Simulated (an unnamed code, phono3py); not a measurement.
## HfSiO4 (Hafnon, I4_1/amd): solver, mesh and scattering choices in phono3py

Wanted: the sensitivity of κ of HfSiO4 (Hafnon) to the choices of the transport step.

Calculated with the unnamed code and phono3py 4.10.0; DFT LDA, scalar-relativistic, plane waves, PAW; PAW set soft_1, in the first sound run; inputs show where later runs differ.

## Step 1: The starting structure

Symmetry: I4_1/amd, No. 141, tetragonal system. The conventional cell has a = 6.524 Å, b = 6.524 Å, c = 5.923 Å, α = 90.00°, β = 90.00°, γ = 90.00°. Hf has 8 O at 2.09 to 2.24 Å nearest. Nearest to Si lie 4 O at 1.62 Å. O has 1 Si at 1.62 Å and 2 Hf at 2.09 to 2.24 Å nearest. Farther neighbours and most contacts between anions are not listed.

Structure file:

```cif
data_structure
_symmetry_space_group_name_H-M 'I4_1/amd:1'
_symmetry_Int_Tables_number 141
_cell_length_a 6.5239
_cell_length_b 6.5239
_cell_length_c 5.9232
_cell_angle_alpha 90.000
_cell_angle_beta 90.000
_cell_angle_gamma 90.000
_cell_volume 252.10
loop_
_atom_site_label
_atom_site_type_symbol
_atom_site_symmetry_multiplicity
_atom_site_Wyckoff_symbol
_atom_site_fract_x
_atom_site_fract_y
_atom_site_fract_z
_atom_site_occupancy
Hf1 Hf 4 a 0.00000 0.50000 0.25000 1
Si1 Si 4 b 0.50000 0.00000 0.25000 1
O1 O 16 h 0.50000 0.31494 0.81806 1
```

## Step 2: Where the constants come from

File input.yaml:

```yaml
crystal:
  lattice:
    - [-3.2619649915, 3.2619649915, 2.9616037083]
    - [3.2619649915, -3.2619649915, 2.9616037083]
    - [3.2619649915, 3.2619649915, -2.9616037083]
  atoms:
    - { symbol: Hf, position: [0.75, 0.25, 0.5] }
    - { symbol: Hf, position: [0.0, 0.0, 0.0] }
    - { symbol: Si, position: [0.25, 0.75, 0.5] }
    - { symbol: Si, position: [0.5, 0.5, 0.0] }
    - { symbol: O, position: [0.1330008516, 0.3180574533, 0.8149433983] }
    - { symbol: O, position: [0.0680574533, 0.753114055, 0.6850566017] }
    - { symbol: O, position: [0.503114055, 0.3180574533, 0.1850566017] }
    - { symbol: O, position: [0.0680574533, 0.3830008516, 0.3149433983] }
    - { symbol: O, position: [0.6169991484, 0.9319425467, 0.6850566017] }
    - { symbol: O, position: [0.6819425467, 0.8669991484, 0.1850566017] }
    - { symbol: O, position: [0.246885945, 0.9319425467, 0.3149433983] }
    - { symbol: O, position: [0.6819425467, 0.4968859451, 0.8149433983] }
kpoints:
  mp_grid: { grid: [6, 6, 6] }
hamiltonian:
  xc: lda
  pseudopotentials: { kind: paw, paw: { folder: soft_1 }, xc_functional: pbe }
scf:
  occupations: { method: fixed }
  lower_state_search: "off"
output:
  eigenvalues: true
phonons:
  method: fd
  dielectric: true
  supercell: [2, 2, 2]
  temperatures: { t_max: 1000, t_step: 50 }
  qpath:
    path:
      - [[0.0, 0.0, 0.0], [0.0, 0.0, 0.5], [-0.5, 0.5, 0.5], [0.0, 0.0, 0.0], [0.45607974, 0.45607974, -0.45607974], [0.25, 0.25, 0.25], [0.0, 0.5, 0.0], [-0.45607974, 0.54392026, 0.45607974], [-0.5, 0.5, 0.5]]
      - [[0.0, 0.0, 0.5], [0.25, 0.25, 0.25]]
    npoints: 10
  third_order: { supercell: [2, 2, 2], pair_cutoff: 2.884 }
  lattice_thermal_conductivity:
    qmesh: [11, 11, 11]
    temperatures: [100.0, 150.0, 200.0, 300.0, 400.0, 500.0, 600.0, 800.0]
    isotope_mass_variance:
      - { species: Hf, variance: 5.254e-05 }
      - { species: O, variance: 3.359e-05 }
      - { species: Si, variance: 0.0002007 }
```

The run is started by

```
$ dft run input.yaml --threads 18 --pin off --max-ram 92160MiB --backend cuda --events-out ev --progress --plain --runs-dir out --max-vram 78GiB
```

Run time: 35 min. Hardware: 1 × NVIDIA GB200 with 18 threads of Arm Neoverse V2, shared host; peak memory 4.6 GiB; 6.3 h of CPU time.

This step gave:

| Item | Value |
| --- | --- |
| highest frequency | 1122 cm⁻¹ |
| κ at 300 K (relaxation time) | 23.71 W/m/K |
| κ at 300 K (full solution) | 23.59 W/m/K |
| dipole term | run |
| third-order blocks | 684 |

## Step 3: Relaxation-time solution

The base run: each mode relaxes on its own with natural isotopes, and rates are split into normal and umklapp parts.

This step: DFT LDA, scalar-relativistic, plane waves, PAW; PAW set soft_1; phono3py on the unnamed code's force constants (phono3py 4.10.0).

File phono3py.yaml:

```yaml
phono3py:
  version: "4.10.0"
  frequency_unit_conversion_factor: 15.633302
  symmetry_tolerance: 1.00000e-05

physical_unit:
  atomic_mass: "AMU"
  length: "angstrom"

space_group:
  type: "I4_1/amd"
  number: 141
  Hall_symbol: "I 4bw 2bw -1bw"

primitive_matrix:
- [  1.000000000000000,  0.000000000000000,  0.000000000000000 ]
- [  0.000000000000000,  1.000000000000000,  0.000000000000000 ]
- [  0.000000000000000,  0.000000000000000,  1.000000000000000 ]

supercell_matrix:
- [   2,   0,   0 ]
- [   0,   2,   0 ]
- [   0,   0,   2 ]

# [primitive_cell block left out]
unit_cell:
  lattice:
  - [    -3.261964991500000,     3.261964991500000,     2.961603708300000 ] # a
  - [     3.261964991500000,    -3.261964991500000,     2.961603708300000 ] # b
  - [     3.261964991500000,     3.261964991500000,    -2.961603708300000 ] # c
  points:
  - symbol: Hf # 1
    coordinates: [  0.750000000000000,  0.250000000000000,  0.500000000000000 ]
    mass: 178.486000
    reduced_to: 1
  - symbol: Hf # 2
    coordinates: [  0.000000000000000,  0.000000000000000,  0.000000000000000 ]
    mass: 178.486000
    reduced_to: 2
  - symbol: Si # 3
    coordinates: [  0.250000000000000,  0.750000000000000,  0.500000000000000 ]
    mass: 28.085000
    reduced_to: 3
  - symbol: Si # 4
    coordinates: [  0.500000000000000,  0.500000000000000,  0.000000000000000 ]
    mass: 28.085000
    reduced_to: 4
  - symbol: O # 5
    coordinates: [  0.133000851600000,  0.318057453293750,  0.814943398306250 ]
    mass: 15.999000
    reduced_to: 5
  - symbol: O # 6
    coordinates: [  0.068057453293750,  0.753114054987500,  0.685056601693750 ]
    mass: 15.999000
    reduced_to: 6
  - symbol: O # 7
    coordinates: [  0.503114054987500,  0.318057453293750,  0.185056601693750 ]
    mass: 15.999000
    reduced_to: 7
  - symbol: O # 8
    coordinates: [  0.068057453293750,  0.383000851600000,  0.314943398306250 ]
    mass: 15.999000
    reduced_to: 8
  - symbol: O # 9
    coordinates: [  0.616999148400000,  0.931942546706250,  0.685056601693750 ]
    mass: 15.999000
    reduced_to: 9
  - symbol: O # 10
    coordinates: [  0.681942546706250,  0.866999148400000,  0.185056601693750 ]
    mass: 15.999000
    reduced_to: 10
  - symbol: O # 11
    coordinates: [  0.246885945012500,  0.931942546706250,  0.314943398306250 ]
    mass: 15.999000
    reduced_to: 11
  - symbol: O # 12
    coordinates: [  0.681942546706250,  0.496885945012500,  0.814943398306250 ]
    mass: 15.999000
    reduced_to: 12

# [supercell block left out]
phonon_supercell_matrix:
- [   2,   0,   0 ]
- [   0,   2,   0 ]
- [   0,   0,   2 ]

# [phonon_primitive_cell block left out]
# [phonon_supercell block left out]
nac:
  born_effective_charge:
  - # 1 (Hf)
    - [  5.281320899829935,  0.000000000000000,  0.000000000000000 ]
    - [  0.000000000000000,  5.281320899829935,  0.000000000000000 ]
    - [  0.000000000000000,  0.000000000000000,  4.580588984355554 ]
  - # 2 (Hf)
    - [  5.281320899829935,  0.000000000000000,  0.000000000000000 ]
    - [  0.000000000000000,  5.281320899829935,  0.000000000000000 ]
    - [  0.000000000000000,  0.000000000000000,  4.580588984355554 ]
  - # 3 (Si)
    - [  3.198317386847020,  0.000000000000000,  0.000000000000000 ]
    - [  0.000000000000000,  3.198317386847019,  0.000000000000000 ]
    - [  0.000000000000000,  0.000000000000000,  4.335170391404212 ]
  - # 4 (Si)
    - [  3.198317386847019,  0.000000000000000,  0.000000000000000 ]
    - [  0.000000000000000,  3.198317386847019,  0.000000000000000 ]
    - [  0.000000000000000,  0.000000000000000,  4.335170391404212 ]
  - # 5 (O)
    - [ -1.149380897597984,  0.000000000000000,  0.000000000000000 ]
    - [  0.000000000000000, -3.090438245740493, -0.331880753428398 ]
    - [  0.000000000000000, -0.167799188004910, -2.228939843939942 ]
  - # 6 (O)
    - [ -3.090438245740493,  0.000000000000000,  0.331880753428398 ]
    - [  0.000000000000000, -1.149380897597984,  0.000000000000000 ]
    - [  0.167799188004910,  0.000000000000000, -2.228939843939942 ]
  - # 7 (O)
    - [ -1.149380897597984,  0.000000000000000,  0.000000000000000 ]
    - [  0.000000000000000, -3.090438245740494,  0.331880753428398 ]
    - [  0.000000000000000,  0.167799188004910, -2.228939843939941 ]
  - # 8 (O)
    - [ -3.090438245740494,  0.000000000000000, -0.331880753428398 ]
    - [  0.000000000000000, -1.149380897597984,  0.000000000000000 ]
    - [ -0.167799188004910,  0.000000000000000, -2.228939843939941 ]
  - # 9 (O)
    - [ -1.149380897597984,  0.000000000000000,  0.000000000000000 ]
    - [  0.000000000000000, -3.090438245740494, -0.331880753428398 ]
    - [  0.000000000000000, -0.167799188004910, -2.228939843939942 ]
  - # 10 (O)
    - [ -3.090438245740493,  0.000000000000000, -0.331880753428398 ]
    - [  0.000000000000000, -1.149380897597984,  0.000000000000000 ]
    - [ -0.167799188004910,  0.000000000000000, -2.228939843939941 ]
  - # 11 (O)
    - [ -1.149380897597984,  0.000000000000000,  0.000000000000000 ]
    - [  0.000000000000000, -3.090438245740493,  0.331880753428398 ]
    - [  0.000000000000000,  0.167799188004910, -2.228939843939942 ]
  - # 12 (O)
    - [ -3.090438245740493,  0.000000000000000,  0.331880753428398 ]
    - [  0.000000000000000, -1.149380897597984,  0.000000000000000 ]
    - [  0.167799188004910,  0.000000000000000, -2.228939843939941 ]
  dielectric_constant:
    - [  3.917501195420815,  0.000000000000000,  0.000000000000000 ]
    - [  0.000000000000000,  3.917501195420815,  0.000000000000000 ]
    - [  0.000000000000000,  0.000000000000000,  4.133100108469955 ]
  unit_conversion_factor: 14.399645
```

The run is started by

```
$ phono3py phono3py.yaml --mesh 11 11 11 --br --isotope --nu --ts 100 150 200 300 400 500 600 800
```

The program printed:

```text
Rust backend (phonors) using rayon (8 threads).
Running in phono3py.load mode.
Spglib version 2.8.0
----------------------------- General settings -----------------------------
Run mode: conductivity-RTA
HDF5 data compression filter: gzip
Crystal structure was read from "phono3py.yaml".
Supercell (dim): [2 2 2]
Phonon supercell (dim-fc2): [2 2 2]
Primitive matrix:
  [1. 0. 0.]
  [0. 1. 0.]
  [0. 0. 1.]
Spacegroup: I4_1/amd (141)
Use -v option to watch primitive cell, unit cell, and supercell structures.
NAC parameters were read from "phono3py.yaml".
fc3 was read from "fc3.hdf5".
fc2 was read from "fc2.hdf5".
----------------------------- Force constants ------------------------------
Max drift of fc3: -0.00000300 (yzy) -0.00000300 (yzy) -0.00000300 (yyz)
Max drift of fc2: -0.00000700 (zy) -0.00000700 (zy)
--------------------------- Calculation settings ---------------------------
Non-analytical term correction (NAC): True
NAC unit conversion factor:  14.39964
BZ integration: Tetrahedron-method
Temperature:  100.0  150.0  200.0  300.0  400.0 ... 800.0
Cutoff frequency: 0.01
Mesh sampling: [ 11 11 11 ]
Generating grid system ... [ 11 11 11 ]
fc3-r2q-transformation over three atoms: True
--------------------------- Phonon calculations ----------------------------
Use NAC by Gonze et al. (no real space sum in current implementation)
  PRB 50, 13035(R) (1994), PRB 55, 10355 (1997)
  G-cutoff distance: 0.83, Number of G-points: 297, Lambda: 0.17
Running harmonic phonon calculations...
-------------------- Lattice thermal conductivity (RTA) --------------------
Running heat capacity calculations...
Running velocity calculations...
Running isotope scattering calculations with tetrahedron method...
======================= Grid point 0 (1/126) =======================
q-point: ( 0.00  0.00  0.00)
Boundary mean free path (millimeter): 1000.000
Mass variance parameters: 5.25e-05 5.25e-05 2.01e-04 2.01e-04 3.36e-05 3.36e-05 3.36e-05 3.36e-05 3.36e-05 3.36e-05 3.36e-05 3.36e-05
Number of triplets: 126
Frequency     group velocity (x, y, z)     |gv|
  -0.004   (   0.000    0.000    0.000)    0.000
  -0.000   (   0.000    0.000    0.000)    0.000
  -0.000   (   0.000    0.000    0.000)    0.000
   3.913   (  -0.000    0.000    0.000)    0.000
   4.836   (   0.000   -0.000   -0.000)    0.000
   4.951   (  -0.000    0.000    0.000)    0.000
   4.951   (  -0.000    0.000    0.000)    0.000
   6.177   (   0.000   -0.000    0.000)    0.000
   6.177   (  -0.000    0.000    0.000)    0.000
   7.364   (   0.000    0.000    0.000)    0.000
   7.597   (   0.000   -0.000    0.000)    0.000
   7.597   (   0.000   -0.000    0.000)    0.000
   7.658   (   0.000   -0.000   -0.000)    0.000
   8.973   (   0.000    0.000    0.000)    0.000
  10.655   (   0.000    0.000    0.000)    0.000
  10.655   (   0.000   -0.000   -0.000)    0.000
[...]
======================= Grid point 1 (2/126) =======================
q-point: ( 0.09  0.00  0.00)
Boundary mean free path (millimeter): 1000.000
Mass variance parameters: 5.25e-05 5.25e-05 2.01e-04 2.01e-04 3.36e-05 3.36e-05 3.36e-05 3.36e-05 3.36e-05 3.36e-05 3.36e-05 3.36e-05
Number of triplets: 366
Frequency     group velocity (x, y, z)     |gv|
[...]
[41 lines left out]
[...]
26.358   (   0.000    0.000    1.970)    1.970
  26.358   (   0.000    0.000    1.970)    1.970
  28.280   (  -0.000   -0.000   -2.101)    2.101
  28.280   (  -0.000   -0.000   -2.101)    2.101
  28.429   (  -0.000   -0.000   -3.672)    3.672
  28.553   (   0.000    0.000    4.612)    4.612
  31.727   (  -0.000   -0.000  -29.621)   29.621
  32.598   (   0.000    0.000   25.893)   25.893
=================== End of collection of collisions ===================
----------- Thermal conductivity (W/m-k) with tetrahedron method -----------
#  T(K)        xx         yy         zz         yz         xz         xy
  100.0     132.548    132.548    112.476      0.000      0.000     -0.000
  150.0      63.109     63.109     54.943      0.000      0.000     -0.000
  200.0      40.803     40.803     36.056      0.000      0.000     -0.000
  300.0      24.221     24.221     21.816      0.000      0.000     -0.000
  400.0      17.463     17.463     15.934      0.000      0.000     -0.000
  500.0      13.748     13.748     12.659      0.000      0.000     -0.000
  600.0      11.372     11.372     10.539      0.000      0.000     -0.000
  800.0       8.481      8.481      7.921      0.000      0.000     -0.000

Thermal conductivity related properties were written into
"kappa-m111111.hdf5".
Summary of calculation was written in "phono3py.yaml".
```

Elapsed: 7.3 min, on 8 threads of Intel Xeon Platinum 8375C at 2.90GHz (Ice Lake), shared host; peak memory 0.19 GiB; 48 min of CPU time.

This step gave:

```
κ at 300 K                                       : 23.42 W/m/K
κ xx, yy, zz at 300 K                            : 24.22, 24.22, 21.82 W/m/K
normal share of three-phonon scattering at 300 K : 0.508
```

W/m/K. Kappa, by row:

```tsv
T (K)	xx	yy	zz	yz	xz	xy
100	132.5	132.5	112.5	0	0	0
150	63.11	63.11	54.94	0	0	0
200	40.8	40.8	36.06	0	0	0
300	24.22	24.22	21.82	0	0	0
400	17.46	17.46	15.93	0	0	0
500	13.75	13.75	12.66	0	0	0
600	11.37	11.37	10.54	0	0	0
800	8.481	8.481	7.921	0	0	0
```

Table of lattice thermal conductivity by temperature:

```tsv
temperature (K)	xx (W/m/K)	zz (W/m/K)
100	132	112
150	63.1	54.9
200	40.8	36.1
300	24.2	21.8
400	17.5	15.9
500	13.8	12.7
600	11.4	10.5
800	8.48	7.92
```

Table of mean scattering rate at 300 K by frequency:

```tsv
frequency (THz)	normal (1/ps)	umklapp (1/ps)
0.7	0.00952	0.0017
2.1	0.0201	0.0152
3.5	0.0548	0.059
4.9	0.103	0.1
6.3	0.161	0.149
7.7	0.147	0.144
9.1	0.183	0.177
10.5	0.409	0.415
11.9	0.507	0.435
13.3	0.261	0.234
14.7	0.636	0.694
16.1	1.03	0.991
17.5	1.22	0.321
18.9	0.701	0.664
20.3	0.498	0.67
21.7	-	-
23.1	-	-
24.5	-	-
25.9	0.485	0.491
27.3	0.351	0.348
28.7	0.306	0.289
30.1	0.257	0.227
31.5	0.524	0.513
32.9	0.83	0.936
```

The base value at 300 K is 23.4 W/(m K).

The lattice thermal conductivity is 24.2 W/m/K at 300 K (xx), going as T^-1.1 above 200 K; 21.8 W/m/K at 300 K (zz), going as T^-1.1 above 200 K.

## Step 4: Two programs, one set of constants

This step: DFT LDA, scalar-relativistic, plane waves, PAW; PAW set soft_1 (unnamed code).

The unnamed code's figure includes its coherence part. Comparison, by row:

```tsv
T (K)	unnamed-code RTA (W/m/K)	phono3py RTA (W/m/K)	difference (%)
100	125.9	125.8	-0.08
150	60.52	60.39	-0.21
200	39.41	39.22	-0.48
300	23.71	23.42	-1.22
400	17.32	16.95	-2.16
500	13.81	13.39	-3.09
600	11.57	11.09	-4.12
800	8.834	8.294	-6.11
```

## Step 5: Without isotopes, third order supercell 2×2×2, supercell 2×2×2

Leaving out the isotope term shows how much the natural mass disorder scatters.

This step: DFT LDA, scalar-relativistic, plane waves, PAW; PAW set soft_1; phono3py on the unnamed code's force constants (phono3py 4.10.0).

phono3py.yaml is that of step 3.

The run is started by

```
$ phono3py phono3py.yaml --mesh 11 11 11 --br --ts 100 150 200 300 400 500 600 800
```

The program printed:

```text
[banner, memory and clock lines left out]
Rust backend (phonors) using rayon (8 threads).
Running in phono3py.load mode.
Spglib version 2.8.0
----------------------------- General settings -----------------------------
Run mode: conductivity-RTA
HDF5 data compression filter: gzip
Crystal structure was read from "phono3py.yaml".
Supercell (dim): [2 2 2]
Phonon supercell (dim-fc2): [2 2 2]
Primitive matrix:
  [1. 0. 0.]
  [0. 1. 0.]
  [0. 0. 1.]
Spacegroup: I4_1/amd (141)
Use -v option to watch primitive cell, unit cell, and supercell structures.
NAC parameters were read from "phono3py.yaml".
fc3 was read from "fc3.hdf5".
fc2 was read from "fc2.hdf5".
----------------------------- Force constants ------------------------------
Max drift of fc3: -0.00000300 (yzy) -0.00000300 (yzy) -0.00000300 (yyz)
Max drift of fc2: -0.00000700 (zy) -0.00000700 (zy)
--------------------------- Calculation settings ---------------------------
Non-analytical term correction (NAC): True
NAC unit conversion factor:  14.39964
BZ integration: Tetrahedron-method
Temperature:  100.0  150.0  200.0  300.0  400.0 ... 800.0
Cutoff frequency: 0.01
Mesh sampling: [ 11 11 11 ]
Generating grid system ... [ 11 11 11 ]
fc3-r2q-transformation over three atoms: True
--------------------------- Phonon calculations ----------------------------
  PRB 50, 13035(R) (1994), PRB 55, 10355 (1997)
  G-cutoff distance: 0.83, Number of G-points: 297, Lambda: 0.17
Running harmonic phonon calculations...
-------------------- Lattice thermal conductivity (RTA) --------------------
Running heat capacity calculations...
Running velocity calculations...
======================= Grid point 0 (1/126) =======================
q-point: ( 0.00  0.00  0.00)
Boundary mean free path (millimeter): 1000.000
Number of triplets: 126
Frequency     group velocity (x, y, z)     |gv|
  -0.004   (   0.000    0.000    0.000)    0.000
  -0.000   (   0.000    0.000    0.000)    0.000
  -0.000   (   0.000    0.000    0.000)    0.000
   3.913   (  -0.000    0.000    0.000)    0.000
   4.836   (   0.000   -0.000   -0.000)    0.000
   4.951   (  -0.000    0.000    0.000)    0.000
   4.951   (  -0.000    0.000    0.000)    0.000
   6.177   (   0.000   -0.000    0.000)    0.000
   6.177   (  -0.000    0.000    0.000)    0.000
   7.364   (   0.000    0.000    0.000)    0.000
   7.597   (   0.000   -0.000    0.000)    0.000
   7.597   (   0.000   -0.000    0.000)    0.000
   7.658   (   0.000   -0.000   -0.000)    0.000
   8.973   (   0.000    0.000    0.000)    0.000
  10.655   (   0.000    0.000    0.000)    0.000
  10.655   (   0.000   -0.000   -0.000)    0.000
[...]
======================= Grid point 1 (2/126) =======================
q-point: ( 0.09  0.00  0.00)
Boundary mean free path (millimeter): 1000.000
Number of triplets: 366
Frequency     group velocity (x, y, z)     |gv|
[...]
[37 lines left out]
[...]
26.358   (   0.000    0.000    1.970)    1.970
  26.358   (   0.000    0.000    1.970)    1.970
  28.280   (  -0.000   -0.000   -2.101)    2.101
  28.280   (  -0.000   -0.000   -2.101)    2.101
  28.429   (  -0.000   -0.000   -3.672)    3.672
  28.553   (   0.000    0.000    4.612)    4.612
  31.727   (  -0.000   -0.000  -29.621)   29.621
  32.598   (   0.000    0.000   25.893)   25.893
=================== End of collection of collisions ===================
----------- Thermal conductivity (W/m-k) with tetrahedron method -----------
#  T(K)        xx         yy         zz         yz         xz         xy
  100.0     138.910    138.910    118.239      0.000      0.000     -0.000
  150.0      64.386     64.386     56.150      0.000      0.000     -0.000
  200.0      41.323     41.323     36.564      0.000      0.000     -0.000
  300.0      24.424     24.424     22.032      0.000      0.000     -0.000
  400.0      17.589     17.589     16.078      0.000      0.000     -0.000
  500.0      13.838     13.838     12.767      0.000      0.000     -0.000
  600.0      11.441     11.441     10.623      0.000      0.000     -0.000
  800.0       8.524      8.524      7.976      0.000      0.000     -0.000

Thermal conductivity related properties were written into
"kappa-m111111.hdf5".
Summary of calculation was written in "phono3py.yaml".
```

Wall time 5 min (8 threads); peak memory 0.19 GiB.

Numbers from this step:

| Quantity | Value |
| --- | --- |
| κ at 300 K | 23.63 W/m/K |
| κ xx, yy, zz at 300 K | 24.42, 24.42, 22.03 W/m/K |

W/m/K. Kappa, by row:

```tsv
T (K)	xx	yy	zz	yz	xz	xy
100	138.9	138.9	118.2	0	0	0
150	64.39	64.39	56.15	0	0	0
200	41.32	41.32	36.56	0	0	0
300	24.42	24.42	22.03	0	0	0
400	17.59	17.59	16.08	0	0	0
500	13.84	13.84	12.77	0	0	0
600	11.44	11.44	10.62	0	0	0
800	8.524	8.524	7.976	0	0	0
```

κ at 300 K goes from 23.4 in the base run to 23.6 W/(m K).

(Part 1 of 2 ends here.)

[Logs are printed without paths, hosts, clocks, repeated set-up lines and the standing remarks that a program may print on its own settings, such as how far it seeks lower states.]

[Hosts, paths, dates, database ids (printed as entryN), source tags and the programs' standing remarks are cut or masked in the printed files.]

[A step with changed settings may run another functional than the one named; its input shows which.]
